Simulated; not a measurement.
# Which site? a vacancy of O in glassy 69GeO2-31ZnO (mol %) (78 atoms), part 2 of 3

Aim: make a vacancy of O at several sites of glassy 69GeO2-31ZnO (mol %) (78 atoms), relax each, and compare their energies.

Kohn-Sham DFT, PBE, PAW (set soft_2), plane waves.

The cell: 20 Ge, 9 Zn and 49 O. The quench rate of 20 K/ps is many orders above laboratory rates. The starting topology of bonds comes from the classical model. Only the Γ point is sampled, in a cell whose shortest periodic width is 10 Å.

So far. Step 2 (Single point at the start): The r.m.s. force at the start is 1.1 eV/Å. Step 3 (Relaxation): The relaxation converged after 12 steps, 8.03 eV below its start, with a largest force component of 0.023 eV/Å.

**4. Single point at the relaxed geometry**

The electronic structure is read at the final geometry, in a run of its own.

Contents of input.yaml:

```yaml
crystal:
  lattice:
    - [10.46827, 0.0, 0.0]
    - [0.0, 10.46827, 0.0]
    - [0.0, 0.0, 10.46827]
  atoms:
    - { symbol: Ge, position: [0.4204, 0.05824, 0.31492] }
    - { symbol: Ge, position: [0.78784, 0.38068, 0.63933] }
    - { symbol: Ge, position: [0.52912, 0.33988, 0.82799] }
    - { symbol: Ge, position: [0.62411, 0.01042, 0.531] }
    - { symbol: Ge, position: [0.19121, 0.0421, 0.52593] }
    - { symbol: Ge, position: [0.10911, 0.95283, 0.19543] }
    [... 66 atom lines left out ...]
    - { symbol: O, position: [0.75732, 0.35103, 0.2114] }
    - { symbol: O, position: [0.15875, 0.22112, 0.93884] }
    - { symbol: O, position: [0.5142, 0.97676, 0.19701] }
    - { symbol: O, position: [0.03484, 0.79716, 0.19321] }
    - { symbol: O, position: [0.67441, 0.1278, 0.04827] }
    - { symbol: O, position: [0.7508, 0.38092, 0.47253] }
kpoints:
  mp_grid: { grid: [1, 1, 1] }
hamiltonian:
  xc: pbe
scf:
  occupations: { method: fixed }
output:
  forces: true
  stress: true
  populations: true
  dos:
    method: { smearing: { sigma: 0.15 } }
    de: 0.1
    projected: { site_lists: { Ge: [Ge], O: [O], Zn: [Zn] } }
  eigenvalues: true
  write_density: true
  write_potential: true
  volumetric_format: npy
  elf: true
```

Command:

```sh
$ dft run input.yaml --threads 4 --pin off --max-ram 8192MiB --backend cpu --events-out ev --progress --plain --runs-dir out
```

Numbers of over 12 decimals in the logs are rounded to 6 here.

Output:

```text
[...]
Crystal: 78 atoms, lattice volume = 1147.162 Å³
Basis set: ecut = 420 eV, 22335 PW (Γ), exchange–correlation on 144×144×144 points (8 copies of the dense FFT grid, shifted against one another)
Bands: 419, of which v1, the nominal top of the filled ones, is band 341 counted from 1 (340 counted from 0)
Symmetry: 1 space group operations
[...]
k-points: 1
[...]
SCF iter   1: F=—  HF=-143567.868110 eV  |F-HF|=—  |Δ(HF+E_count)|=         —  Δρ=2.42e-3  dr2=6.19e-2  ethr=1.77e-3  ⟨swp⟩=5.0  Hψ=1502  notcnv=0  defer=76
[...]
SCF iter   9: F=-143567.872812 eV  HF=-143567.872812 eV  |F-HF|=2.31e-8  |Δ(HF+E_count)|=   3.48e-7  Δρ=3.01e-6  dr2=9.14e-8  ethr=1.47e-11  ⟨swp⟩=15.0  Hψ=3179  notcnv=0
SCF 1 converged in 9 iterations: F = -143567.872812 eV  dr2 = 9.14e-8
[...]
SCF converged after 9 iterations
Free energy (F): -143567.872812 eV
[...]
Internal energy: -143567.872812 eV  (E = F + TS)
E sigma→0 (E₀):  -143567.872812 eV
Fermi energy:    4.016495 eV
[...]
--- Forces (eV/Å), atoms counted from 1 ---
  atom   1  Ge    -0.00852132    -0.00194899     0.00739575
  atom   2  Ge     0.00884594    -0.00093747     0.00580549
  atom   3  Ge    -0.00275673     0.00629801     0.00371357
  atom   4  Ge    -0.00436813    -0.00515001    -0.00025000
  atom   5  Ge     0.00237855     0.00082654     0.00566641
  atom   6  Ge    -0.01420989     0.00206080    -0.00762495
  atom   7  Ge     0.02419084     0.01363002     0.00551982
  atom   8  Ge    -0.00417673    -0.00602747    -0.01406367
  atom   9  Ge     0.00612754     0.01627697     0.00286322
  atom  10  Ge    -0.00086954     0.00060868     0.01102620
  atom  11  Ge     0.01346061    -0.00347582     0.01019199
  atom  12  Ge    -0.00485802    -0.00858335     0.00563416
  atom  13  Ge     0.00534754    -0.00453011    -0.00280835
  atom  14  Ge     0.00314105    -0.00560355    -0.00089336
[...]
atom  77  O      0.00762496     0.00603759     0.00062024
  atom  78  O     -0.00463896    -0.00287690    -0.01149172
  max |Σ_I F_I| component: 5.08e-5 eV/Å
--- Stress (GPa, compression-positive) ---
       -2.677819       0.836530      -0.147998
        0.836530      -0.772292      -0.302574
       -0.147998      -0.302574      -0.475285
  P = ⅓ Tr σ = -1.3085 GPa (-13.085 kbar)
--- Band table (eV) ---
[...]
--- Löwdin populations: 78 sites ---
  site symbol       q [e]
     0     Ge     12.4572
     1     Ge     12.4708
     2     Ge     12.4344
[...]
77      O      6.9912
  spilling = 0.005830 (of n_electrons = 682.000000)
```

The job ended after 11 s (4 threads of Intel Xeon Platinum 8488C (Sapphire Rapids), shared host; peak memory 1.7 GiB; 42 s of CPU time).

The run gave:

```
free energy                                      : -143567.8728 eV
free energy per atom                             : -1840.6138 eV/atom
SCF cycles                                       : 9
pressure                                         : -1.308 GPa
r.m.s. force component                           : 0.00663 eV/Å
longest force                                    : 0.02831 eV/Å
Fermi energy                                     : 4.016 eV
gap (highest filled to lowest empty level) : 1.705 eV
spilling of the projection                       : 0.00583
```

Löwdin charges by element and coordination (they lack the spilled electrons, 0.051 e an atom on average):

| element | coordination | atoms | mean charge (e) | spread | least | most |
| --- | --- | --- | --- | --- | --- | --- |
| Ge | all | 20 | 1.54 | 0.0297 | 1.48 | 1.59 |
| Ge | 4 | 17 | 1.54 | 0.0285 | 1.48 | 1.59 |
| Ge | 5 | 3 | 1.51 | 0.0173 | 1.48 | 1.52 |
| O | all | 49 | -0.820 | 0.0998 | -0.994 | -0.707 |
| O | 2 | 30 | -0.758 | 0.0562 | -0.929 | -0.707 |
| O | 3 | 18 | -0.914 | 0.0725 | -0.994 | -0.803 |
| O | 4 | 1 | -0.975 | 0 | -0.975 | -0.975 |
| Zn | all | 9 | 1.49 | 0.0088 | 1.48 | 1.51 |
| Zn | 3 | 1 | 1.49 | 0 | 1.49 | 1.49 |
| Zn | 4 | 8 | 1.49 | 0.0093 | 1.48 | 1.51 |

States in the cell by windows of 1 eV, zero at the Fermi level; the larger projections on atomic orbitals stand beside the total:

| from (eV) | to (eV) | total | O p | Zn d | Ge p | Ge s |
| --- | --- | --- | --- | --- | --- | --- |
| -10 | -9 | 4.1 | 2.3 | 0.0 | 0.1 | 1.5 |
| -9 | -8 | 13.0 | 7.2 | 0.2 | 0.5 | 4.1 |
| -8 | -7 | 10.7 | 6.1 | 0.4 | 0.7 | 2.5 |
| -7 | -6 | 13.0 | 7.2 | 1.7 | 1.0 | 1.9 |
| -6 | -5 | 55.4 | 23.5 | 25.0 | 5.2 | 0.4 |
| -5 | -4 | 67.8 | 21.0 | 40.7 | 3.9 | 0.3 |
| -4 | -3 | 41.7 | 23.9 | 11.1 | 3.4 | 0.4 |
| -3 | -2 | 51.7 | 41.3 | 4.2 | 3.0 | 0.3 |
| -2 | -1 | 77.0 | 70.0 | 3.4 | 1.3 | 0.2 |
| -1 | 0 | 47.9 | 43.9 | 2.5 | 0.5 | 0.1 |
| 0 | 1 | 1.6 | 1.5 | 0.1 | 0.0 | 0.0 |
| 1 | 2 | 2.0 | 0.3 | 0.0 | 0.0 | 0.7 |
| 2 | 3 | 0.0 | 0.0 | 0.0 | 0.0 | 0.0 |
| 3 | 4 | 8.4 | 2.3 | 0.0 | 0.8 | 2.9 |
| 4 | 5 | 14.1 | 3.7 | 0.0 | 1.7 | 4.8 |

With fixed occupations the program's Fermi level is the highest filled level; weight inside the gap is the broadening of levels at its edges.

Between -25 and -10 eV lie 298 more states.

The levels nearest the highest filled one (over half full), pooled over k-points and spins:

| level less the highest filled one (eV) | occupation |
| --- | --- |
| -0.418 | 2 |
| -0.373 | 2 |
| -0.235 | 2 |
| -0.201 | 2 |
| -0.187 | 2 |
| 0 | 2 |
| 1.71 | 0 |
| 3.36 | 0 |
| 3.63 | 0 |
| 3.74 | 0 |
| 3.91 | 0 |
| 4.01 | 0 |

Electrostatic potential energy in the bc plane at fractional x = 0.637, with atoms of Ge and Zn and O within 0.2 Å of it. With pseudopotentials it is smooth inside the atoms' cores, unlike the true potential.

Values in eV, 13 rows by 16 columns, each cell a mean:
```
 11  11  10   9   6 -25 -28   8  11   9  -5 -27 -24   0   9  10
 11  11  10   9   6   1   3   9  10  10   0 -20  -2   8  10  11
 11  11  10   9   6   1   5   8   9   9  -5 -29  -2  11  11  11
  6  10  11  10 -13 -30   1   9   9   7   2   2   8  10  11  10
 -2   6  10  10  -2 -14   6   9  10   4  -7   5   8   9   8   3
-29 -11   6   9  10   9  10  10  11 -11 -33  -3   8   9   3 -21
-29 -10   6   7   5   7   9  11  11   6  -9 -14  -1   5   0 -19
  2   5   6  -5 -25 -18   5  10  10   7  -8 -19  -4   6   6   5
  9   9   8  -8 -30 -23   3   7   7   6 -22 -15   7  10  11  10
  3   7   8   6   1   4   6 -10 -22  -7 -17  -7  11  10   8   4
-22  -1   8   8   8   8   6 -20 -33 -14   8  10  10   8   0 -21
-18  -5  -3   6   4   5   7   3  -2   3   6   2   3   6   1 -18
  5  -8 -19   4   2  -6  -4  10  10   6  -7 -28 -24  -1   6   5
```
Columns run along b (10.5 Å; values clipped at the 3rd and 97th percentile), rows up along c (10.5 Å). Atoms in or near the plane, at fractional coordinates: Ge at (0.01, 0.53), Ge at (0.73, 0.99), Zn at (0.52, 0.20), Zn at (0.29, 0.37), O at (0.37, 0.96), O at (0.67, 0.30), O at (0.64, 0.58), O at (0.32, 0.70), O at (0.71, 0.82).

ELF in the bc plane at fractional x = 0.637, with atoms of Ge and Zn and O within 0.2 Å of it. It is the smooth field of the valence electrons, not physical close to the nuclei.

Values, 13 rows by 16 columns, each cell a mean:
```
0.07 0.49 0.52 0.12 0.43 0.68 0.72 0.61 0.06 0.17 0.23 0.16 0.17 0.29 0.37 0.12
0.01 0.02 0.02 0.03 0.22 0.47 0.52 0.27 0.02 0.17 0.62 0.68 0.60 0.16 0.02 0.01
0.34 0.19 0.02 0.12 0.38 0.42 0.25 0.06 0.01 0.24 0.71 0.67 0.76 0.26 0.02 0.19
0.79 0.60 0.08 0.40 0.79 0.63 0.65 0.14 0.02 0.10 0.23 0.33 0.26 0.04 0.12 0.63
0.52 0.39 0.07 0.30 0.77 0.74 0.55 0.09 0.16 0.60 0.66 0.45 0.10 0.01 0.10 0.39
0.10 0.19 0.07 0.03 0.14 0.16 0.09 0.03 0.35 0.81 0.65 0.66 0.14 0.16 0.24 0.17
0.11 0.25 0.23 0.09 0.09 0.16 0.31 0.13 0.09 0.41 0.48 0.32 0.24 0.61 0.63 0.24
0.15 0.44 0.51 0.15 0.07 0.10 0.15 0.07 0.03 0.19 0.34 0.27 0.23 0.59 0.67 0.25
0.04 0.14 0.22 0.12 0.04 0.08 0.10 0.06 0.12 0.53 0.67 0.68 0.30 0.09 0.12 0.04
0.14 0.07 0.03 0.07 0.11 0.10 0.09 0.12 0.09 0.32 0.72 0.80 0.44 0.02 0.07 0.15
0.19 0.20 0.17 0.07 0.07 0.10 0.10 0.09 0.02 0.11 0.19 0.22 0.07 0.04 0.17 0.20
0.21 0.57 0.73 0.43 0.14 0.12 0.08 0.09 0.17 0.42 0.41 0.18 0.14 0.22 0.28 0.19
0.24 0.77 0.83 0.45 0.26 0.63 0.68 0.28 0.23 0.63 0.48 0.14 0.17 0.50 0.60 0.25
```
Columns run along b (10.5 Å), rows up along c (10.5 Å). Atoms in or near the plane, at fractional coordinates: Ge at (0.01, 0.53), Ge at (0.73, 0.99), Zn at (0.52, 0.20), Zn at (0.29, 0.37), O at (0.37, 0.96), O at (0.67, 0.30), O at (0.64, 0.58), O at (0.32, 0.70), O at (0.71, 0.82).

The highest filled and lowest empty levels differ by 1.71 eV (at Γ alone); a semilocal functional tends to put such gaps too low. In a disordered cell it changes from sample to sample, and tail or defect levels can set it. Mean Löwdin charges: Ge +1.54, O -0.82, Zn +1.49 e (they miss 0.58 % of the electrons, so they add up to more than the cell's charge). The largest share in the top eV of filled states is O p (93 % of the projected weight), and in the lowest eV of empty states Ge s (37 % of the projected weight).

**5. Vacancy of O, site O44**

The site has 2 bonded neighbours (Ge2) at 1.79 Å on average, by cutoffs that count no bonds between two metal atoms or like ions. The change is made in the relaxed cell and the atoms are relaxed again, with spin allowed.

Contents of input.yaml:

```yaml
crystal:
  lattice:
    - [10.46827, 0.0, 0.0]
    - [0.0, 10.46827, 0.0]
    - [0.0, 0.0, 10.46827]
  atoms:
    [... atom lines 1 to 40 left out ...]
    - { symbol: O, position: [0.42274, 0.63562, 0.45636] }
    - { symbol: O, position: [0.93195, 0.05159, 0.8455] }
    - { symbol: O, position: [0.39616, 0.45395, 0.81849] }
    - { symbol: O, position: [0.32418, 0.98244, 0.43104] }
    - { symbol: O, position: [0.27668, 0.94083, 0.15543] }
    - { symbol: O, position: [0.3304, 0.1905, 0.25986] }
    - { symbol: O, position: [0.90145, 0.28375, 0.99421] }
    [... atom lines 48 to 77 left out ...]
magnetization:
  spin_polarized: true
kpoints:
  mp_grid: { grid: [1, 1, 1] }
hamiltonian:
  xc: pbe
scf:
  occupations: { method: fermi_dirac, width: 0.025 }
  lower_state_search: "off"
output:
  forces: true
  eigenvalues: true
relax:
  f_tol: 0.05
  max_steps: 90
```

Output:

```text
[...]
Crystal: 77 atoms, lattice volume = 1147.162 Å³
Basis set: ecut = 420 eV, 22335 PW (Γ), exchange–correlation on 144×144×144 points (8 copies of the dense FFT grid, shifted against one another)
Bands: 416, of which v1, the nominal top of the filled ones, is band 338 counted from 1 (337 counted from 0)
Symmetry: 1 space group operations
[...]
k-points: 1
[...]
Starting moments: Σ|m| = 1.2 μB on 2 of 77 sites
[...]
SCF iter   1: F=—  HF=-143022.538122 eV  |F-HF|=—  |Δ(HF+E_count)|=         —  Δρ=4.91e-2 (↑4.62e-2 ↓4.91e-2)  dr2=7.36e1  dr2_m=1.47e0  M=0.000 μB ∫|m|=0.120 μB  β_m=0.30  ethr=3.10e-3  ⟨swp⟩=6.0  Hψ=3202  notcnv=0  defer=17
[...]
spin=Collinear: Resta preconditioning applied to the charge; magnetization (m = ρ↑ − ρ↓) channel mixes plain (no charge-response kernel on spin).
SCF iter   2: F=—  HF=-143006.572818 eV  |F-HF|=—  |Δ(HF+E_count)|=    1.60e1  Δρ=2.94e-2 (↑2.72e-2 ↓2.94e-2)  dr2=2.43e1  dr2_m=7.27e-1  M=0.000 μB ∫|m|=0.089 μB  β_m=0.30  ethr=3.10e-3  ⟨swp⟩=2.0  Hψ=1340  notcnv=0  defer=140
[...]
SCF iter   6: F=—  HF=-142999.781007 eV  |F-HF|=—  |Δ(HF+E_count)|=   4.82e-2  Δρ=2.29e-3 (↑2.29e-3 ↓2.25e-3)  dr2=4.22e-2  dr2_m=4.35e-2  M=0.000 μB ∫|m|=0.034 μB  β_m=0.30  ethr=1.98e-5  ⟨swp⟩=2.5  Hψ=1308  notcnv=0  defer=144
[...]
spin-set hold released at iteration 6 (site moments contracting): the magnetisation degrees of freedom join the quasi-Newton model from the next iteration; the mixer history was flushed
SCF iter   7: F=—  HF=-142999.791537 eV  |F-HF|=—  |Δ(HF+E_count)|=   1.05e-2  Δρ=1.62e-3 (↑1.62e-3 ↓1.58e-3)  dr2=2.28e-2  dr2_m=2.16e-2  M=0.000 μB ∫|m|=0.024 μB  β_m=0.65  ethr=6.24e-6  ⟨swp⟩=1.0  Hψ=688  notcnv=0  defer=144
[...]
SCF iter  11: F=-142999.813023 eV  HF=-142999.813024 eV  |F-HF|=1.92e-7  |Δ(HF+E_count)|=   6.02e-5  Δρ=1.81e-5 (↑1.75e-5 ↓1.81e-5)  dr2=1.68e-5  dr2_m=6.40e-8  M=0.000 μB ∫|m|=0.001 μB  ethr=9.25e-9  ⟨swp⟩=9.5  Hψ=4104  notcnv=0
WARN: the starting moments were not kept: the SCF closed with an absolute magnetisation of 6.5e-4 μB, where they sum to 1.2 μB in size (2 sites). That is at most 0.1 of that sum. Measured as dr2_m measures the in/out step, that magnetisation stands 1.3e-8 eV from none, [...]
SCF 1 converged in 11 iterations: F = -142999.813023 eV  dr2 = 1.68e-5
[...]
relax step   1: F+E_penalty+E_count = -142999.81302337 eV  Δ(F+E_penalty+E_count) = +0.000e0 eV  max|allowed force component| = 1.778e0 eV/Å  Δτ_max = 0.0000 Å  (11 SCF iters, dr2 threshold 6.25e-5 eV, accepted)
[... from here on, the SCF cycles and remarks between the steps are left out ...]
relax step   2: F+E_penalty+E_count = -143000.09516586 eV  Δ(F+E_penalty+E_count) = -2.821e-1 eV  max|allowed force component| = 8.448e-1 eV/Å  Δτ_max = 0.1944 Å  (7 SCF iters, dr2 threshold 1.00e-4 eV, accepted)
relax step   3: F+E_penalty+E_count = -143000.20690730 eV  Δ(F+E_penalty+E_count) = -1.117e-1 eV  max|allowed force component| = 4.197e-1 eV/Å  Δτ_max = 0.1771 Å  (7 SCF iters, dr2 threshold 4.46e-5 eV, accepted)
relax step   4: F+E_penalty+E_count = -143000.23570895 eV  Δ(F+E_penalty+E_count) = -2.880e-2 eV  max|allowed force component| = 1.378e-1 eV/Å  Δτ_max = 0.0284 Å  (5 SCF iters, dr2 threshold 3.98e-5 eV, accepted)
relax step   5: F+E_penalty+E_count = -143000.22931904 eV  Δ(F+E_penalty+E_count) = +6.390e-3 eV  max|allowed force component| = 3.268e-1 eV/Å  Δτ_max = 0.2000 Å  (11 SCF iters, rejected (line search))
relax step   6: F+E_penalty+E_count = -143000.27268084 eV  Δ(F+E_penalty+E_count) = -3.697e-2 eV  max|allowed force component| = 8.533e-2 eV/Å  Δτ_max = 0.0977 Å  (10 SCF iters, accepted)
relax step   7: F+E_penalty+E_count = -143000.27825977 eV  Δ(F+E_penalty+E_count) = -5.579e-3 eV  max|allowed force component| = 6.991e-2 eV/Å  Δτ_max = 0.0376 Å  (9 SCF iters, accepted)
relax step   8: F+E_penalty+E_count = -143000.27429803 eV  Δ(F+E_penalty+E_count) = +3.962e-3 eV  max|allowed force component| = 1.181e-1 eV/Å  Δτ_max = 0.1500 Å  (10 SCF iters, rejected (line search))
relax step   9: F+E_penalty+E_count = -143000.28761320 eV  Δ(F+E_penalty+E_count) = -9.353e-3 eV  max|allowed force component| = 2.819e-2 eV/Å  Δτ_max = 0.0738 Å  (9 SCF iters, accepted)
relax step  10: F+E_penalty+E_count = -143000.28874743 eV  Δ(F+E_penalty+E_count) = -1.134e-3 eV  max|allowed force component| = 6.453e-2 eV/Å  Δτ_max = 0.0649 Å  (9 SCF iters, accepted)
relax step  11: F+E_penalty+E_count = -143000.29067676 eV  Δ(F+E_penalty+E_count) = -1.929e-3 eV  max|allowed force component| = 3.218e-2 eV/Å  Δτ_max = 0.0119 Å  (7 SCF iters, accepted)
SCF converged after 7 iterations
Magnetization: 0.0000 μB (338.0000 up, 338.0000 down)
Absolute magnetization: 0.0000 μB (∫|ρ↑−ρ↓|, with the PAW one-centre terms)
[...]
Per-site moments (μB) at R_I (Å): [(1.3631117979049513e-8, 0.723282), (-6.301961516910488e-10, 0.736151), (1.5442301172138784e-8, 0.728347), (-1.3307425090267092e-9, 0.723045), (-8.933142623711449e-10, 0.734945), [...]
Free energy (F): -143000.290677 eV
[...]
Internal energy: -143000.290677 eV  (E = F + TS)
E sigma→0 (E₀):  -143000.290677 eV
Fermi energy:    4.991763 eV
[...]
--- Forces (eV/Å), atoms counted from 1 ---
  atom   1  Ge    -0.00486766     0.00550006    -0.00535413
  atom   2  Ge     0.02833598    -0.01021153     0.01335175
  atom   3  Ge    -0.00176199     0.00814077    -0.00623761
  atom   4  Ge     0.01072001     0.00058206    -0.00643718
  atom   5  Ge     0.00280718    -0.00232784     0.00238715
  atom   6  Ge     0.00149338    -0.00991032    -0.00339336
  atom   7  Ge     0.00051788     0.00068413    -0.01436562
  atom   8  Ge    -0.00248772     0.01804641     0.00535213
  atom   9  Ge    -0.01576201    -0.00014644    -0.01727840
  atom  10  Ge    -0.01154379     0.02352496    -0.00276531
  atom  11  Ge     0.00958788     0.01068325     0.01397837
  atom  12  Ge     0.00008497     0.00664080    -0.00979108
  atom  13  Ge     0.01303675     0.00522816     0.00413616
  atom  14  Ge     0.00187769    -0.00357793    -0.03218131
[...]
atom  76  O      0.00154563    -0.00252937     0.00979783
  atom  77  O     -0.01540200     0.00018256    -0.00960666
  max |Σ_I F_I| component: 5.44e-5 eV/Å
--- Band table (eV) ---
[...]
--- Relaxed structure (11 steps of the walk, 9 accepted, 0 SCFs on fresh bases) ---
  F+E_penalty+E_count = -143000.29067676 eV   max|allowed force component| = 3.218e-2 eV/Å
  atoms:
    - { symbol: Ge, position: [0.419167, 0.062039, 0.305458] }
    - { symbol: Ge, position: [0.785270, 0.381474, 0.638863] }
    - { symbol: Ge, position: [0.531029, 0.337284, 0.833955] }
    - { symbol: Ge, position: [0.621383, 0.012784, 0.527799] }
[...]
- { symbol: O, position: [0.745424, 0.378097, 0.473142] }
```

Wall time 3.2 min (4 threads); peak memory 2.7 GiB.

The program notes that starting moments were not kept.

The relaxation converged after 11 steps, 0.478 eV below its start, with a largest force component of 0.032 eV/Å.

The surroundings of the place of the removed atom, after relaxation: 11 atoms, nearest first, with positions taken from that point. Atoms keep their numbers of the cell before the removal, where the removed atom was number 44.

| atom | x | y | z | distance (Å) | bonds |
| --- | --- | --- | --- | --- | --- |
| Ge11 | 0.05 | 0.03 | 1.39 | 1.39 | 3 |
| Ge8 | -1.28 | 0.27 | -1.37 | 1.89 | 4 |
| O43 | 0.38 | 1.06 | -2.10 | 2.39 | 3 |
| O74 | -2.01 | -1.29 | -0.80 | 2.52 | 2 |
| O66 | 0.75 | -1.49 | -1.94 | 2.56 | 2 |
| O47 | -0.19 | -1.60 | 2.19 | 2.72 | 2 |
| O63 | -1.98 | 1.80 | -0.67 | 2.76 | 2 |
| Ge3 | 1.84 | -0.10 | -2.09 | 2.78 | 4 |
| O34 | -0.98 | 1.25 | 2.30 | 2.80 | 2 |
| O55 | 1.61 | 0.49 | 2.26 | 2.81 | 3 |
| O33 | 2.83 | 0.24 | -0.65 | 2.91 | 2 |

The column of bonds counts only the pairs O-Ge within 2.27 Å, O-Zn within 2.38 Å; other neighbours, such as metal atoms beside each other in a compound, aren't counted, and periodic images can show an atom twice.

The largest move is 0.35 Å, by Ge11.

**6. Vacancy of O, site O73**

The site has 4 bonded neighbours (Zn3Ge) at 2.08 Å on average. 

Input and log are left out; they have the form of those shown for this kind of step.

Wall time 6.2 min (4 threads of Intel Xeon Platinum 8488C (Sapphire Rapids), shared host); peak memory 2.8 GiB; 24 min of CPU time.

The relaxation converged after 22 steps, 1.70 eV below its start, with a largest force component of 0.042 eV/Å.

The surroundings of the place of the removed atom, after relaxation: 11 atoms, nearest first, with positions taken from that point. Atoms keep their numbers of the cell before the removal, where the removed atom was number 73.

| atom | x | y | z | distance (Å) | bonds |
| --- | --- | --- | --- | --- | --- |
| Zn21 | -1.05 | 1.43 | -0.08 | 1.78 | 3 |
| Ge12 | -0.28 | -0.46 | -1.69 | 1.78 | 3 |
| O55 | -2.46 | 0.27 | 0.64 | 2.55 | 3 |
| O78 | -0.01 | 0.16 | 2.70 | 2.70 | 3 |
| O48 | 1.48 | -0.63 | -2.19 | 2.71 | 2 |
| Zn24 | 1.25 | 1.49 | 1.96 | 2.76 | 4 |
| O77 | -0.87 | -2.17 | -1.66 | 2.87 | 2 |
| O40 | -0.39 | 2.61 | 1.41 | 2.99 | 3 |
| Zn22 | -1.89 | -0.40 | 2.42 | 3.09 | 4 |
| O53 | -0.49 | 2.81 | -1.38 | 3.17 | 3 |
| O31 | 2.28 | 2.25 | 0.43 | 3.23 | 3 |

The column of bonds counts only the pairs O-Ge within 2.27 Å, O-Zn within 2.48 Å; other neighbours, such as metal atoms beside each other in a compound, aren't counted, and periodic images can show an atom twice.

The largest move is 1.29 Å, by O41.

**7. Vacancy of O, site O65**

The site has 2 bonded neighbours (Ge2) at 1.79 Å on average. 

Input and log are left out; they have the form of those shown for this kind of step.

The job ended after 3.2 min (4 threads of Intel Xeon Platinum 8488C (Sapphire Rapids), shared host; peak memory 2.7 GiB).

The relaxation converged after 12 steps, 0.412 eV below its start, with a largest force component of 0.036 eV/Å.

(Part 2 of 3 ends here.)

[Logs are printed without paths, hosts, clocks, repeated set-up lines and the standing remarks that a program may print on its own settings, such as how far it seeks lower states.]

[Hosts, paths, dates, database ids (printed as entryN), source tags and the programs' standing remarks are cut or masked in the printed files.]
